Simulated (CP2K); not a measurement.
# NEXAFS of aminoethylene from linear-response TDDFT, part 2 of 3

Where do the core excitations of aminoethylene lie (C K and N K edges), and which settings decide that?

CP2K 2026.2; core excitations of aminoethylene by linear-response TDDFT with core-valence separation.

So far. Step 2 (Relaxing the start structure): The optimisation converged. Bond lengths (Å): C1–C2 1.345, C2–N3 1.394, C–H 1.087 to 1.092, N–H 1.015 to 1.017. Step 4 (GW2X correction, C K edge): Against PBEh(45%) in aug-cc-pVDZ, the leading lines move by +5.99 eV (C1, to 287.44) and +6.20 eV (C2, to 288.56).

### 5. N K edge, PBEh(45%), aug-cc-pVDZ

Level of this step: core excitations by linear-response TDDFT with core-valence separation, all-electron GAPW, PBEh(45%) (CP2K).

One atom of each bonding pattern is excited: N3 (bonded to C and 2 H).

The input, run.inp:

```
&GLOBAL
  PROJECT mol
  RUN_TYPE ENERGY
  PRINT_LEVEL LOW
  PREFERRED_DIAG_LIBRARY SCALAPACK
&END GLOBAL
&FORCE_EVAL
  &DFT
    BASIS_SET_FILE_NAME EMSL_BASIS_SETS
    POTENTIAL_FILE_NAME POTENTIAL
    AUTO_BASIS RI_XAS MEDIUM
    CHARGE 0
    &MGRID
      CUTOFF 300
      REL_CUTOFF 50
      NGRIDS 5
    &END MGRID
    &QS
      METHOD GAPW
    &END QS
    &POISSON
      PERIODIC NONE
      PSOLVER WAVELET
    &END POISSON
    &SCF
      SCF_GUESS RESTART
      EPS_SCF 1.0E-07
      MAX_SCF 60
    &END SCF
    &XC
      &XC_FUNCTIONAL
        &HYB_GGA_XC_PBEH
          _BETA 0.45
        &END HYB_GGA_XC_PBEH
      &END XC_FUNCTIONAL
      &HF
        FRACTION 0.45
        &MEMORY
          MAX_MEMORY 4800
        &END MEMORY
      &END HF
    &END XC
    &XAS_TDP
      &DONOR_STATES
        DEFINE_EXCITED BY_INDEX
        ATOM_LIST 3
        STATE_TYPES 1s
        N_SEARCH 3
        LOCALIZE
      &END DONOR_STATES
      TAMM_DANCOFF T
      N_EXCITED 30
      GRID N 150 200
      &KERNEL
        RI_REGION 3
        &XC_FUNCTIONAL
          &HYB_GGA_XC_PBEH
            _BETA 0.45
          &END HYB_GGA_XC_PBEH
        &END XC_FUNCTIONAL
        &EXACT_EXCHANGE
          FRACTION 0.45
        &END EXACT_EXCHANGE
      &END KERNEL
    &END XAS_TDP
    &LOCALIZE
    &END LOCALIZE
  &END DFT
  &SUBSYS
    &CELL
      ABC 13 13 13
      PERIODIC NONE
    &END CELL
    &TOPOLOGY
      &CENTER_COORDINATES
      &END CENTER_COORDINATES
    &END TOPOLOGY
    &COORD
      C     1.164923    0.318065    0.057079
      C     0.041968   -0.413275    0.171661
      N    -1.205283   -0.115372   -0.376144
      H     1.178996    1.283111   -0.451043
      H     2.102005   -0.056031    0.460587
      H     0.068000   -1.378089    0.682977
      H    -1.342586    0.849645   -0.665122
      H    -2.008023   -0.488054    0.120006
    &END COORD
    &KIND C
      BASIS_SET aug-cc-pVDZ
      POTENTIAL ALL
    &END KIND
    &KIND N
      BASIS_SET aug-cc-pVDZ
      POTENTIAL ALL
    &END KIND
    &KIND H
      BASIS_SET aug-cc-pVDZ
      POTENTIAL ALL
    &END KIND
  &END SUBSYS
&END FORCE_EVAL
```

Launch:

```bash
$ OMP_NUM_THREADS=2 cp2k.psmp -i run.inp -o run.out
```

Numbers of over 12 decimals in the logs are rounded to 6 here.

The log of the run:

```text
 [... SCF ...]
 Total energy:                                              -133.817238
 [...]
  # Start of calculations for donor state of type 1s for atom   3 of kind N
    The following localized MO(s) have been associated with the donor state(s)
    based on the overlap with the components of a minimal STO basis:
                                             Spin   MO index     overlap(sum)
                                                1          1          0.99447
    The next best overlap for spin 1 is 0.00000 for MO with index    1
    Mulliken population analysis retricted to the associated MO(s) yields:
                                                  Spin  MO index     charge
                                                     1         1      0.995
    Calculations done:
    First singlet XAS excitation energy (eV):                397.934077
  !===========================================================================!
  !     End of TDDFPT driven X-rays absorption spectroscopy calculations      !
  !===========================================================================!
 ENERGY| Total FORCE_EVAL ( QS ) energy [hartree]           -133.817238
```

The job ended after 10 s (2 threads of Arm Neoverse V2, shared host; peak memory 1.3 GiB; 16 s of CPU time).

114 basis functions. The leading line of an atom is its first one with 35 % of the strongest within 2.5 eV of its lowest line over the strength cut. The first lines with a strength over 0.0015, states within 0.01 eV together:

| atom | energy (eV) | states | strength, one atom |
| --- | --- | --- | --- |
| N3 (bonded to C and 2 H) | 397.93 | 1 | 0.0084 |
|  | 398.45 | 1 | 0.0132 |
|  | 398.76 | 1 | 0.0217 |
|  | 400.34 | 1 | 0.0046 |
|  | 400.49 | 1 | 0.0080 |
|  | 400.67 | 1 | 0.0018 |
|  | 401.38 | 1 | 0.0060 |

On this uncorrected scale the thresholds (GW2X ionisation energy less its shift, from the run below) lie at N3 400.6 eV; lines above them are discretised continuum.

Broadened with Gaussians of full width 0.5 eV, alike atoms added (oscillator strength per eV; rows of zeros left out):

| E (eV) | sum |
| --- | --- |
| 397.50 | 0.002 |
| 397.75 | 0.011 |
| 398.00 | 0.018 |
| 398.25 | 0.024 |
| 398.50 | 0.044 |
| 398.75 | 0.050 |
| 399.00 | 0.022 |
| 399.25 | 0.003 |
| 399.50 | 0.001 |
| 399.75 | 0.003 |
| 400.00 | 0.005 |
| 400.25 | 0.017 |
| 400.50 | 0.024 |
| 400.75 | 0.013 |
| 401.00 | 0.007 |
| 401.25 | 0.016 |
| 401.50 | 0.030 |
| 401.75 | 0.029 |
| 402.00 | 0.023 |
| 402.25 | 0.017 |
| 402.50 | 0.011 |
| 402.75 | 0.014 |
| 403.00 | 0.023 |
| 403.25 | 0.026 |
| 403.50 | 0.013 |
| 403.75 | 0.013 |
| 404.00 | 0.023 |
| 404.25 | 0.014 |
| 404.50 | 0.004 |
| 404.75 | 0.002 |
| 405.00 | 0.003 |
| 405.25 | 0.003 |
| 405.50 | 0.001 |
| 406.00 | 0.002 |
| 406.25 | 0.004 |
| 406.50 | 0.004 |
| 406.75 | 0.003 |
| 407.00 | 0.002 |
| 407.25 | 0.003 |
| 407.50 | 0.007 |
| 407.75 | 0.007 |
| 408.00 | 0.003 |
| 408.25 | 0.005 |
| 408.50 | 0.019 |
| 408.75 | 0.033 |

### 6. GW2X correction, N K edge

Changed: GW2X switched on. The orbitals of the earlier run with this functional and basis are copied in, so most of the SCF is skipped.

Changes to run.inp since step 5:

```diff
@@ -64,2 +64,4 @@
       &END KERNEL
+      &GW2X
+      &END GW2X
     &END XAS_TDP
```

The log of the run:

```text
 [... SCF ...]
 Total energy:                                              -133.817238
 [...]
  # Start of calculations for donor state of type 1s for atom   3 of kind N
    The following localized MO(s) have been associated with the donor state(s)
    based on the overlap with the components of a minimal STO basis:
                                             Spin   MO index     overlap(sum)
                                                1          1          0.99447
[...]
4                        0.000015
      Final GW2X shift for this donor MO (eV):   5.490780
    Calculations done:
    First singlet XAS excitation energy (eV):                403.424857
    Ionization potentials for XPS (GW2X):                    406.106330
  !===========================================================================!
  !     End of TDDFPT driven X-rays absorption spectroscopy calculations      !
  !===========================================================================!
 ENERGY| Total FORCE_EVAL ( QS ) energy [hartree]           -133.081100
```

Run time: 11 s. Hardware: 2 threads; peak memory 1.3 GiB.

The closing ENERGY line (-133.081 Ha) differs from the SCF total energy (-133.817 Ha); it is printed after the GW2X step and isn't used here.

Against PBEh(45%) in aug-cc-pVDZ, the leading line moves by +5.50 eV, to 403.43 eV.

| atom | GW2X shift (eV) | core ionisation energy (eV) | leading line (eV) | term value (eV) |
| --- | --- | --- | --- | --- |
| N3 | 5.49 | 406.11 | 403.43 | 2.68 |

### 7. Another functional, C K edge

Changed: functional from PBEh(45%) to BHandHLYP.

The input, run.inp:

```
&GLOBAL
  PROJECT mol
  RUN_TYPE ENERGY
  PRINT_LEVEL LOW
  PREFERRED_DIAG_LIBRARY SCALAPACK
&END GLOBAL
&FORCE_EVAL
  &DFT
    BASIS_SET_FILE_NAME EMSL_BASIS_SETS
    POTENTIAL_FILE_NAME POTENTIAL
    AUTO_BASIS RI_XAS MEDIUM
    CHARGE 0
    &MGRID
      CUTOFF 300
      REL_CUTOFF 50
      NGRIDS 5
    &END MGRID
    &QS
      METHOD GAPW
    &END QS
    &POISSON
      PERIODIC NONE
      PSOLVER WAVELET
    &END POISSON
    &SCF
      SCF_GUESS ATOMIC
      EPS_SCF 1.0E-07
      MAX_SCF 60
    &END SCF
    &XC
      &XC_FUNCTIONAL
        &HYB_GGA_XC_BHANDHLYP
        &END HYB_GGA_XC_BHANDHLYP
      &END XC_FUNCTIONAL
      &HF
        FRACTION 0.5
        &MEMORY
          MAX_MEMORY 4800
        &END MEMORY
      &END HF
    &END XC
    &XAS_TDP
      &DONOR_STATES
        DEFINE_EXCITED BY_INDEX
        ATOM_LIST 1 2
        STATE_TYPES 1s 1s
        N_SEARCH 3
        LOCALIZE
      &END DONOR_STATES
      TAMM_DANCOFF T
      N_EXCITED 30
      GRID C 150 200
      &KERNEL
        RI_REGION 3
        &XC_FUNCTIONAL
          &HYB_GGA_XC_BHANDHLYP
          &END HYB_GGA_XC_BHANDHLYP
        &END XC_FUNCTIONAL
        &EXACT_EXCHANGE
          FRACTION 0.5
        &END EXACT_EXCHANGE
      &END KERNEL
    &END XAS_TDP
    &LOCALIZE
    &END LOCALIZE
  &END DFT
  &SUBSYS
    &CELL
      ABC 13 13 13
      PERIODIC NONE
    &END CELL
    &TOPOLOGY
      &CENTER_COORDINATES
      &END CENTER_COORDINATES
    &END TOPOLOGY
    &COORD
      C     1.164923    0.318065    0.057079
      C     0.041968   -0.413275    0.171661
      N    -1.205283   -0.115372   -0.376144
      H     1.178996    1.283111   -0.451043
      H     2.102005   -0.056031    0.460587
      H     0.068000   -1.378089    0.682977
      H    -1.342586    0.849645   -0.665122
      H    -2.008023   -0.488054    0.120006
    &END COORD
    &KIND C
      BASIS_SET aug-cc-pVDZ
      POTENTIAL ALL
    &END KIND
    &KIND N
      BASIS_SET aug-cc-pVDZ
      POTENTIAL ALL
    &END KIND
    &KIND H
      BASIS_SET aug-cc-pVDZ
      POTENTIAL ALL
    &END KIND
  &END SUBSYS
&END FORCE_EVAL
```

The log of the run:

```text
 [... SCF ...]
 Total energy:                                              -133.879278
 [...]
  # Start of calculations for donor state of type 1s for atom   1 of kind C
    The following localized MO(s) have been associated with the donor state(s)
    based on the overlap with the components of a minimal STO basis:
                                             Spin   MO index     overlap(sum)
                                                1          3          0.99040
[...]
Mulliken population analysis retricted to the associated MO(s) yields:
                                                  Spin  MO index     charge
                                                     1         2      0.990
    Calculations done:
    First singlet XAS excitation energy (eV):                284.726657
  !===========================================================================!
  !     End of TDDFPT driven X-rays absorption spectroscopy calculations      !
  !===========================================================================!
 ENERGY| Total FORCE_EVAL ( QS ) energy [hartree]           -133.879278
```

The job ended after 40 s (2 threads; peak memory 1.3 GiB).

Against PBEh(45%) in aug-cc-pVDZ, the leading lines move by +2.12 eV (C1, to 283.57) and +2.37 eV (C2, to 284.73); the strength of C1's goes from 0.0417 to 0.0448.

### 8. Another functional, N K edge

Changed: functional from PBEh(45%) to PBE0.

Changes to run.inp since step 5:

```diff
@@ -25,3 +25,3 @@
     &SCF
-      SCF_GUESS RESTART
+      SCF_GUESS ATOMIC
       EPS_SCF 1.0E-07
@@ -32,3 +32,2 @@
         &HYB_GGA_XC_PBEH
-          _BETA 0.45
         &END HYB_GGA_XC_PBEH
@@ -36,3 +35,3 @@
       &HF
-        FRACTION 0.45
+        FRACTION 0.25
         &MEMORY
@@ -57,3 +56,2 @@
           &HYB_GGA_XC_PBEH
-            _BETA 0.45
           &END HYB_GGA_XC_PBEH
@@ -61,3 +59,3 @@
         &EXACT_EXCHANGE
-          FRACTION 0.45
+          FRACTION 0.25
         &END EXACT_EXCHANGE
```

The log of the run:

```text
 [... SCF ...]
 Total energy:                                              -133.803856
 [...]
  # Start of calculations for donor state of type 1s for atom   3 of kind N
    The following localized MO(s) have been associated with the donor state(s)
    based on the overlap with the components of a minimal STO basis:
                                             Spin   MO index     overlap(sum)
                                                1          1          0.99347
    The next best overlap for spin 1 is 0.00000 for MO with index    1
    Mulliken population analysis retricted to the associated MO(s) yields:
                                                  Spin  MO index     charge
                                                     1         1      0.993
    Calculations done:
    First singlet XAS excitation energy (eV):                390.442464
  !===========================================================================!
  !     End of TDDFPT driven X-rays absorption spectroscopy calculations      !
  !===========================================================================!
 ENERGY| Total FORCE_EVAL ( QS ) energy [hartree]           -133.803856
```

It took 37 s on 2 threads; peak memory 1.3 GiB; 60 s of CPU time.

Against PBEh(45%) in aug-cc-pVDZ, the leading line moves by -7.49 eV, to 390.44 eV; the strength of N3's goes from 0.0084 to 0.0043. The next line of N3 over the strength cut lies 0.36 eV higher, against 0.52.

### 9. Another basis, C K edge

Changed: basis from aug-cc-pVDZ to pc-2.

The input, run.inp:

```
&GLOBAL
  PROJECT mol
  RUN_TYPE ENERGY
  PRINT_LEVEL LOW
  PREFERRED_DIAG_LIBRARY SCALAPACK
&END GLOBAL
&FORCE_EVAL
  &DFT
    BASIS_SET_FILE_NAME EMSL_BASIS_SETS
    POTENTIAL_FILE_NAME POTENTIAL
    AUTO_BASIS RI_XAS MEDIUM
    CHARGE 0
    &MGRID
      CUTOFF 300
      REL_CUTOFF 50
      NGRIDS 5
    &END MGRID
    &QS
      METHOD GAPW
    &END QS
    &POISSON
      PERIODIC NONE
      PSOLVER WAVELET
    &END POISSON
    &SCF
      SCF_GUESS ATOMIC
      EPS_SCF 1.0E-07
      MAX_SCF 60
    &END SCF
    &XC
      &XC_FUNCTIONAL
        &HYB_GGA_XC_PBEH
          _BETA 0.45
        &END HYB_GGA_XC_PBEH
      &END XC_FUNCTIONAL
      &HF
        FRACTION 0.45
        &MEMORY
          MAX_MEMORY 4800
        &END MEMORY
      &END HF
    &END XC
    &XAS_TDP
      &DONOR_STATES
        DEFINE_EXCITED BY_INDEX
        ATOM_LIST 1 2
        STATE_TYPES 1s 1s
        N_SEARCH 3
        LOCALIZE
      &END DONOR_STATES
      TAMM_DANCOFF T
      N_EXCITED 30
      GRID C 150 200
      &KERNEL
        RI_REGION 3
        &XC_FUNCTIONAL
          &HYB_GGA_XC_PBEH
            _BETA 0.45
          &END HYB_GGA_XC_PBEH
        &END XC_FUNCTIONAL
        &EXACT_EXCHANGE
          FRACTION 0.45
        &END EXACT_EXCHANGE
      &END KERNEL
    &END XAS_TDP
    &LOCALIZE
    &END LOCALIZE
  &END DFT
  &SUBSYS
    &CELL
      ABC 13 13 13
      PERIODIC NONE
    &END CELL
    &TOPOLOGY
      &CENTER_COORDINATES
      &END CENTER_COORDINATES
    &END TOPOLOGY
    &COORD
      C     1.164923    0.318065    0.057079
      C     0.041968   -0.413275    0.171661
      N    -1.205283   -0.115372   -0.376144
      H     1.178996    1.283111   -0.451043
      H     2.102005   -0.056031    0.460587
      H     0.068000   -1.378089    0.682977
      H    -1.342586    0.849645   -0.665122
      H    -2.008023   -0.488054    0.120006
    &END COORD
    &KIND C
      BASIS_SET pc-2
      POTENTIAL ALL
    &END KIND
    &KIND N
      BASIS_SET pc-2
      POTENTIAL ALL
    &END KIND
    &KIND H
      BASIS_SET pc-2
      POTENTIAL ALL
    &END KIND
  &END SUBSYS
&END FORCE_EVAL
```

The log of the run:

```text
 [... SCF ...]
 Total energy:                                              -133.852097
 [...]
  # Start of calculations for donor state of type 1s for atom   1 of kind C
    The following localized MO(s) have been associated with the donor state(s)
    based on the overlap with the components of a minimal STO basis:
                                             Spin   MO index     overlap(sum)
                                                1          3          0.99843
[...]
Mulliken population analysis retricted to the associated MO(s) yields:
                                                  Spin  MO index     charge
                                                     1         2      0.999
    Calculations done:
    First singlet XAS excitation energy (eV):                282.060227
  !===========================================================================!
  !     End of TDDFPT driven X-rays absorption spectroscopy calculations      !
  !===========================================================================!
 ENERGY| Total FORCE_EVAL ( QS ) energy [hartree]           -133.852097
```

Wall time 46 s (2 threads); peak memory 1.6 GiB.

Against PBEh(45%) in aug-cc-pVDZ, the leading lines move by -0.31 eV (C1, to 281.14) and -0.30 eV (C2, to 282.06); the strength of C1's goes from 0.0417 to 0.0440. The next line of C1 over the strength cut lies 2.39 eV higher, against 1.91.

| atom | energy (eV) | states | strength, one atom |
| --- | --- | --- | --- |
| C1 (bonded to C and 2 H) | 281.14 | 1 | 0.0440 |
|  | 283.53 | 1 | 0.0071 |
|  | 283.85 | 1 | 0.0218 |
|  | 284.47 | 1 | 0.0041 |
| C2 (bonded to C, N and H) | 282.06 | 1 | 0.0648 |
|  | 284.75 | 1 | 0.0193 |
|  | 285.71 | 1 | 0.0038 |
|  | 286.43 | 1 | 0.0025 |

(Continued in part 3 of 3.)

[Banner, clock and machine lines of the logs are left out without a mark of their own.]

[Logs are printed without paths, hosts, clocks, repeated set-up lines and the standing remarks that a program may print on its own settings, such as how far it seeks lower states.]

[Hosts, paths, dates, database ids (printed as entryN), source tags and the programs' standing remarks are cut or masked in the printed files.]
